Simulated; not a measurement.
# MoTe2/MoTe2 (multilayer of trigonal-prismatic sheets): band gap by G0W0 on HSE06

Wanted: the gap of MoTe2/MoTe2 (multilayer of trigonal-prismatic sheets) with a many-body correction, and the time that it takes.

Program: the unnamed code. Level of theory: HSE06, then G0W0 on it, plane waves, PAW. Results are calculated unless marked as measured.

## (1) The structure

The cell holds 6 atoms: 2 Mo and 4 Te. Cell: a = 3.439 Å, b = 3.439 Å, c = 43.800 Å, α = 90.0°, β = 90.0°, γ = 120.0°. Regions: layer 1 (MoTe2), 3 atoms (1 Mo and 2 Te); layer 2 (MoTe2), 3 atoms (1 Mo and 2 Te). Vacuum lies along c.

The structure was relaxed with PBEsol-D3(BJ). The runs that relaxed it are not among those shown. Spin-orbit coupling is left out unless a step names it. The default PAW set here is soft_2. Its files were made with PBE. The Coulomb interaction is cut off across the vacuum.

## (2) The starting point: HSE06

HSE06 mixes in a quarter of exact exchange at short range.

This step: DFT, HSE06, plane waves, PAW.

Input file input.yaml:

```yaml
crystal:
  lattice:
    - [3.4387698212, 0.0, 0.0]
    - [-1.7193849106, 2.9780620229, 0.0]
    - [0.0, 0.0, 43.8]
  atoms:
    - { symbol: Mo, position: [0.3333333333, 0.6666666667, 0.4238334462] }
    - { symbol: Te, position: [0.6666666667, 0.3333333333, 0.4653560059] }
    - { symbol: Te, position: [0.6666666667, 0.3333333333, 0.3824001195] }
    - { symbol: Mo, position: [0.6666666667, 0.3333333333, 0.5761665538] }
    - { symbol: Te, position: [0.3333333333, 0.6666666667, 0.6175998805] }
    - { symbol: Te, position: [0.3333333333, 0.6666666667, 0.5346439941] }
  periodic: [true, true, false]
kpoints:
  mp_grid: { grid: [6, 6, 1] }
  band_path:
    path:
      - [0.0, 0.0, 0.0]
      - [0.5, 0.0, 0.0]
      - [0.3333333333, 0.3333333333, 0.0]
      - [0.2, 0.2, 0.0]
    npoints: 1
hamiltonian:
  xc: hse06
scf:
  occupations: { method: fixed }
  n_extra_bands: 6
output:
  eigenvalues: true
```

The run is started by

```sh
> dft run input.yaml --threads 3 --pin off --max-ram 92160MiB --backend cuda --events-out ev --progress --plain --runs-dir out --devices 1 --max-vram 13GiB
```

Numbers of over 12 decimals in the logs are rounded to 6 here.

What it wrote:

```text
scf.n_extra_bands = 6 over 46 filled bands (N_el = 92.0): the run solves 52 bands
GPUs: using 1 of 1 available (devices: 1).
Engine: dft, x86_64-unknown-linux-gnu
Pseudopotentials: kind: paw
Pseudopotential: Mo, paw, valence charge 14, recommended cutoff 420 eV (normal), Mo.paw
Pseudopotential: Te, paw, valence charge 16, recommended cutoff 420 eV (normal), Te.paw
Functional definition: HSE06
  parameter a = 0.25
  parameter omega = 0.11/bohr
  exchange = pbe_x - a*pbe_x_sr(omega) + a*exact_x_sr(omega)
  correlation = pbe_c
davidson cushion auto → on  (no smearing: the cushion is to keep the highest requested band from converging to the state above it; pin scf.eigensolver.cushion to override)
device memory: the entry about to start is reckoned to put 4.5 GiB on a device that reports 33.1 GiB free (of which the cap on the GPU budget leaves the run 13.0 GiB)
GPU FFT provider: cuFFT
GPU libraries: cuBLAS 13.8.2, cuFFT 12.4.0, cuSOLVER 12.3.4
Crystal: 6 atoms, lattice volume = 448.550 Å³
Basis set: ecut = 420 eV, 8715 PW (Γ)
Bands: 52, of which v1, the nominal top of the filled ones, is band 46 counted from 1 (45 counted from 0)
Symmetry: 12 space group operations
Space group: P-3m1 (ITA 164), of the structure as read, at distance tolerance 7.7e-5 Å
k-points: 7 of 36
Non-local potential: Mo, projectors of the file, l = 0: 3, l = 1: 2, l = 2: 2, l = 3: 1
Non-local potential: Te, projectors of the file, l = 0: 2, l = 1: 2, l = 2: 2, l = 3: 2
PAW form: soft (Blöchl's): semilocal exchange-correlation on the pseudo side does not see the compensation charge
PAW frozen core: Mo, regenerated for the run's functional, and the local potential with it (the file was generated under x = pbe(κ = 0.804, μ = 0.219515), c = pbe(β = 0.066725))
PAW frozen core: Te, regenerated for the run's functional, and the local potential with it (the file was generated under x = pbe(κ = 0.804, μ = 0.219515), c = pbe(β = 0.066725))
PAW one-centre angular grid: Mo, 590 points (default); XC on 64 Gauss nodes
PAW one-centre angular grid: Te, 590 points (default); XC on 64 Gauss nodes
Initial density: superposition of atomic densities (neutral atoms: chi_scale 0, normalization atom), corrected by the library's trained network
Initial wavefunctions: pseudopotential atomic-orbital guess
GPU buffer pool allocated for 172800 grid points (all kernels)
GPU transforms: local potential and band sums: pruned to the plane-wave sphere, on 24×24×300
Functional: x = pbe(κ = 0.804, μ = 0.219515), c = pbe(β = 0.066725), warm-up for x = pbe(κ = 0.804, μ = 0.219515) + 0.25 (exact − pbe) at short range (hse, ω = 0.207870 Å⁻¹), c = pbe(β = 0.066725); HSE06 as pw.x's `hse` composes it (authors' and Libxc's form: `xc: wpbeh`)
SCF iter   1: F=—  HF=-37833.141689 eV  |F-HF|=—  |Δ(HF+E_count)|=         —  Δρ=2.95e-3  dr2=1.17e-1  ethr=1.77e-3  ⟨swp⟩=6.7  Hψ=1564  notcnv=0
preconditioner: auto → none  [insulator: Δε(μ)=0.724 eV  Ē_g=6.624 eV  n_scr=28 (ndim 8)  ℏωp=10.5 eV  f_vac=0.675]
SCF iter   2: F=—  HF=-37833.382783 eV  |F-HF|=—  |Δ(HF+E_count)|=   2.41e-1  Δρ=5.73e-3  dr2=3.12e0  ethr=1.27e-4  ⟨swp⟩=5.1  Hψ=1068  notcnv=0
SCF iter   3: F=—  HF=-37833.148531 eV  |F-HF|=—  |Δ(HF+E_count)|=   2.34e-1  Δρ=1.26e-3  dr2=1.48e-2  ethr=1.27e-4  ⟨swp⟩=4.3  Hψ=968  notcnv=0
SCF iter   4: F=—  HF=-37833.152768 eV  |F-HF|=—  |Δ(HF+E_count)|=   4.24e-3  Δρ=1.03e-3  dr2=1.65e-2  ethr=1.61e-5  ⟨swp⟩=3.9  Hψ=883  notcnv=0
iter 5 solved again at ethr=1.18e-6 eV; its pass at ethr=1.61e-5 eV (dr2=1.08e-3 eV) is discarded
SCF iter   5: F=—  HF=-37833.151191 eV  |F-HF|=—  |Δ(HF+E_count)|=   1.58e-3  Δρ=3.96e-4  dr2=1.19e-3  ethr=1.18e-6  ⟨swp⟩=3.0  Hψ=1679  notcnv=0
SCF iter   6: F=—  HF=-37833.151317 eV  |F-HF|=—  |Δ(HF+E_count)|=   1.27e-4  Δρ=1.17e-4  dr2=6.04e-5  ethr=1.18e-6  ⟨swp⟩=2.9  Hψ=822  notcnv=0
SCF iter   7: F=-37833.151341 eV  HF=-37833.151342 eV  |F-HF|=1.03e-7  |Δ(HF+E_count)|=   2.43e-5  Δρ=2.60e-5  dr2=2.16e-6  ethr=6.57e-8  ⟨swp⟩=4.1  Hψ=979  notcnv=0
SCF 1 stopped early in 7 iterations: F = -37833.151341 eV  dr2 = 2.16e-6
  greatest PAW one-centre occupation: 0.998 electrons in one spin orbital (limit 2), on the Mo atom at site 3 (counted from 0), in its partial waves of l = 0
device memory: the entry about to start is reckoned to put 5.4 GiB (of the 5.5 GiB reckoned in all, the device holds 0.1 GiB already) on a device that reports 29.4 GiB free (of which the cap on the GPU budget leaves the run 12.9 GiB)
GPU FFT provider: cuFFT
GPU libraries: cuBLAS 13.8.2, cuFFT 12.4.0, cuSOLVER 12.3.4
Initial density: handed on by an earlier stage of this run
Initial wavefunctions: those handed on with the density
GPU buffer pool allocated for 172800 grid points (all kernels)
GPU transforms: local potential and band sums: pruned to the plane-wave sphere, on 24×24×300
Functional: x = pbe(κ = 0.804, μ = 0.219515) + 0.25 (exact − pbe) at short range (hse, ω = 0.207870 Å⁻¹), c = pbe(β = 0.066725); HSE06 as pw.x's `hse` composes it (authors' and Libxc's form: `xc: wpbeh`)
Exchange kernel: α = 0.2500, screened, ω = 0.2079 Å⁻¹, Wigner–Seitz truncation, v(0) = 1045.8540 eV·Å³, q-mesh 6×6×1, nearest image of the exchange supercell L = 20.63 Å, pair-density grid 18×18×192, without the augmentation charges, whose exchange is taken in its separable form by FFT convolution over the k-point mesh (sized by the pseudopotential files, 20×20×300 at the most), smooth part of the exact exchange by density-matrix convolution in up to 10.52 GiB of GPU memory as planned if the GPU has room (build and FFT work areas not counted)
Frozen-core exchange: fock
SCF iter   1: F=—  HF=-37855.001369 eV  |F-HF|=—  |Δ(HF+E_count)|=         —  Δρ=5.54e-3  dr2=3.00e-1  ethr=2.35e-8  ⟨swp⟩=10.7  Hψ=2404  notcnv=0
preconditioner: auto → none  [insulator: Δε(μ)=1.164 eV  Ē_g=7.763 eV  n_scr=28 (ndim 8)  ℏωp=10.5 eV  f_vac=0.675]
SCF iter   2: F=—  HF=-37855.141128 eV  |F-HF|=—  |Δ(HF+E_count)|=   1.40e-1  Δρ=8.79e-3  dr2=1.43e0  ethr=2.35e-8  ⟨swp⟩=9.0  Hψ=2287  notcnv=0  defer=2  recentre
SCF iter   3: F=—  HF=-37854.960304 eV  |F-HF|=—  |Δ(HF+E_count)|=   1.81e-1  Δρ=2.60e-3  dr2=5.43e-2  ethr=2.35e-8  ⟨swp⟩=8.7  Hψ=2221  notcnv=0  defer=2
SCF iter   4: F=—  HF=-37854.966567 eV  |F-HF|=—  |Δ(HF+E_count)|=   6.26e-3  Δρ=1.17e-3  dr2=1.09e-2  ethr=2.35e-8  ⟨swp⟩=6.6  Hψ=1767  notcnv=0
SCF iter   5: F=—  HF=-37854.964744 eV  |F-HF|=—  |Δ(HF+E_count)|=   1.82e-3  Δρ=3.50e-4  dr2=7.09e-4  ethr=2.35e-8  ⟨swp⟩=5.9  Hψ=1580  notcnv=0
SCF iter   6: F=—  HF=-37854.966820 eV  |F-HF|=—  |Δ(HF+E_count)|=   2.08e-3  Δρ=4.30e-4  dr2=2.57e-3  ethr=2.35e-8  ⟨swp⟩=5.0  Hψ=1408  notcnv=0
SCF iter   7: F=-37854.966449 eV  HF=-37854.966451 eV  |F-HF|=2.03e-6  |Δ(HF+E_count)|=   3.69e-4  Δρ=2.33e-5  dr2=5.99e-6  ethr=2.35e-8  ⟨swp⟩=5.0  Hψ=1209  notcnv=0
SCF 2 stopped early in 7 iterations: F = -37854.966449 eV  dr2 = 5.99e-6
hybrid outer 1: dexx = +2.000e-2 eV, tail = 2.35e-4 eV
GPU FFT provider: cuFFT
GPU libraries: cuBLAS 13.8.2, cuFFT 12.4.0, cuSOLVER 12.3.4
GPU buffer pool allocated for 172800 grid points (all kernels)
GPU transforms: local potential and band sums: pruned to the plane-wave sphere, on 24×24×300
Exchange kernel: α = 0.2500, screened, ω = 0.2079 Å⁻¹, Wigner–Seitz truncation, v(0) = 1045.8540 eV·Å³, q-mesh 6×6×1, nearest image of the exchange supercell L = 20.63 Å, pair-density grid 18×18×192, without the augmentation charges, whose exchange is taken in its separable form by FFT convolution over the k-point mesh (sized by the pseudopotential files, 20×20×300 at the most), smooth part of the exact exchange by density-matrix convolution in up to 10.52 GiB of GPU memory as planned if the GPU has room (build and FFT work areas not counted)
Frozen-core exchange: fock
SCF iter   1: F=—  HF=-37854.966622 eV  |F-HF|=—  |Δ(HF+E_count)|=         —  Δρ=2.38e-5  dr2=2.82e-6  ethr=1.28e-6  ⟨swp⟩=2.0  Hψ=805  notcnv=0
preconditioner: auto → none  [insulator: Δε(μ)=1.172 eV  Ē_g=7.684 eV  n_scr=28 (ndim 8)  ℏωp=10.5 eV  f_vac=0.676]
SCF iter   2: F=—  HF=-37854.966626 eV  |F-HF|=—  |Δ(HF+E_count)|=   3.14e-6  Δρ=1.63e-5  dr2=1.81e-6  ethr=2.71e-9  ⟨swp⟩=4.6  Hψ=1342  notcnv=0
SCF iter   3: F=—  HF=-37854.966625 eV  |F-HF|=—  |Δ(HF+E_count)|=   3.94e-7  Δρ=7.00e-6  dr2=3.46e-7  ethr=1.86e-9  ⟨swp⟩=2.3  Hψ=808  notcnv=0
iter 4 solved again at ethr=2.88e-12 eV; its pass at ethr=2.61e-10 eV (dr2=2.65e-9 eV) is discarded
SCF iter   4: F=-37854.966625 eV  HF=-37854.966625 eV  |F-HF|=1.28e-9  |Δ(HF+E_count)|=   2.35e-8  Δρ=9.88e-7  dr2=2.41e-8  ethr=2.88e-12  ⟨swp⟩=4.0  Hψ=2198  notcnv=0
eigensolver tolerance schedule calibrated: the retry pair's looser diagonalisation under-reported the residual by θ = 0.22 (0.11/decade); ethr = c·dr2/N_el runs at the constant in force after the calibration composes with the one it found (an armed cap, an earlier calibration), c = 7.9e-2
SCF 3 converged in 4 iterations: F = -37854.966625 eV  dr2 = 2.41e-8
hybrid outer 2: dexx = +3.043e-6 eV, tail = 8.18e-8 eV, Δε = 1.31e-3 eV (about 5.13e-5 eV left of the loop's levels)
device memory: the entry about to start is reckoned to put 1.6 GiB on a device that reports 27.4 GiB free (of which the cap on the GPU budget leaves the run 13.0 GiB)
NSCF: frozen V_eff on 4 k-points
hybrid SCF converged: 2 outer / 11 inner (+7 warm-up), last move |dexx| = 3.04e-6 eV, tail = 8.18e-8 eV
Stability not checked: this state was not tested for a lower state beside it, because the functional holds exact exchange (a hybrid, or Hartree-Fock), whose exchange loop this test does not read (fock_operator; see scf.lower_state_search)
Free energy (F): -37854.966626 eV
Frozen-core exchange: fock
Harris-Foulkes:  -37854.966626 eV  (|F-HF|=1.28e-9)
Internal energy: -37854.966626 eV  (E = F + TS)
E sigma→0 (E₀):  -37854.966626 eV
Fermi energy:    -4.830252 eV
--- Per-component energies (eV) ---
  E_band       = -2920.056126
  E_kinetic    = 1611.059944
  E_local      = -506805.365246  (includes V_loc(G=0)·N_el)
  E_nonlocal   = -961.558611
  E_hartree    = 253057.521359
  E_xc         = -698.134864
  E_vxc        = -703.631647  (∫ρ·V_xc dr)
  E_exx        = -265.326921  (= α·E_x^exact, valence–valence)
  E_paw        = -24979.757717  (= ΣΔE_a)
  E_vpaw       = -1644.929896  (= ΣTr[D̂ρ^β])
  E_aug_tail   = -0.000626  (compensation charges beyond the density's cutoff)
  E_ewald      = 241188.197382
  E_core_change = -1.601326  (= ΣΔE_core)
  E_smearing   = -0.000000  (= −TS)
  E_closure    = 0.000000  (closes the sum)
  Σ components = -37854.966626   (vs F -37854.966626, Δ=-1.46e-11)
--- Band table (eV; the first three rows and the last of 7) ---
  k-point 0: bands = [... 42 lower, -6.0483, -6.0090, -6.0090, -4.8303, -1.2605, -1.2605, -1.0561, -1.0561, ... 2 higher]
  k-point 1: bands = [... 42 lower, -6.3454, -6.0885, -6.0438, -5.3568, -2.4864, -2.3643, -2.1377, -2.0119, ... 2 higher]
  k-point 2: bands = [... 42 lower, -6.4715, -6.2854, -5.8348, -5.6764, -3.2438, -2.8979, -2.8490, -2.6043, ... 2 higher]
  k-point 6: bands = [... 42 lower, -7.2689, -7.2689, -5.2983, -5.0510, -3.3259, -3.3259, -3.3121, -2.5009, ... 2 higher]
  the weakly bound empty levels are not read free of the cell's end (exact_exchange)
```

The job ended after 45 s (1 × NVIDIA H100 80GB HBM3 (shared by 6 runs) with 3 threads of AMD EPYC 7R13 (Zen 3), shared host; peak memory 2 GiB; 70 s of CPU time).

Numbers from this step:

* gap: 1.051 eV
* valence top at: Γ
* conduction bottom at: k = (0.200, 0.200, 0.000)
* least direct gap: 1.725 eV
* cell height: 43.8 Å
* thickness between outer atoms: 10.30 Å
* ionisation potential (top face): 4.830 eV
* electron affinity (top face): 3.779 eV
* exact-exchange fraction: 0.25

Over mesh and listed points the gap is 1.051 eV, from k = Γ to k = (0.200, 0.200, 0.000). The least direct gap found is 1.725 eV, at k = (0.333, 0.333, 0.000). On the 6×6×1 mesh alone the same run gives 1.172 eV, so that mesh misses an edge of HSE06: 1.172 − 1.051 = +0.121 eV.

(Continued in part 2 of 2.)

[Paths, hosts, dates, memory and timing lines, banners, echoed tables and standing remarks are left out of the program output.]

[Logs are printed without paths, hosts, clocks, repeated set-up lines and the standing remarks that a program may print on its own settings, such as how far it seeks lower states.]

[Runs of the session that timed out or met a known fault of the program may be left out.]

[Cells called generated may have been cut or substituted from an entry of the Crystallography Open Database or the Materials Project.]

[Hosts, paths, dates, database ids (printed as entryN), source tags and the programs' standing remarks are cut or masked in the printed files.]
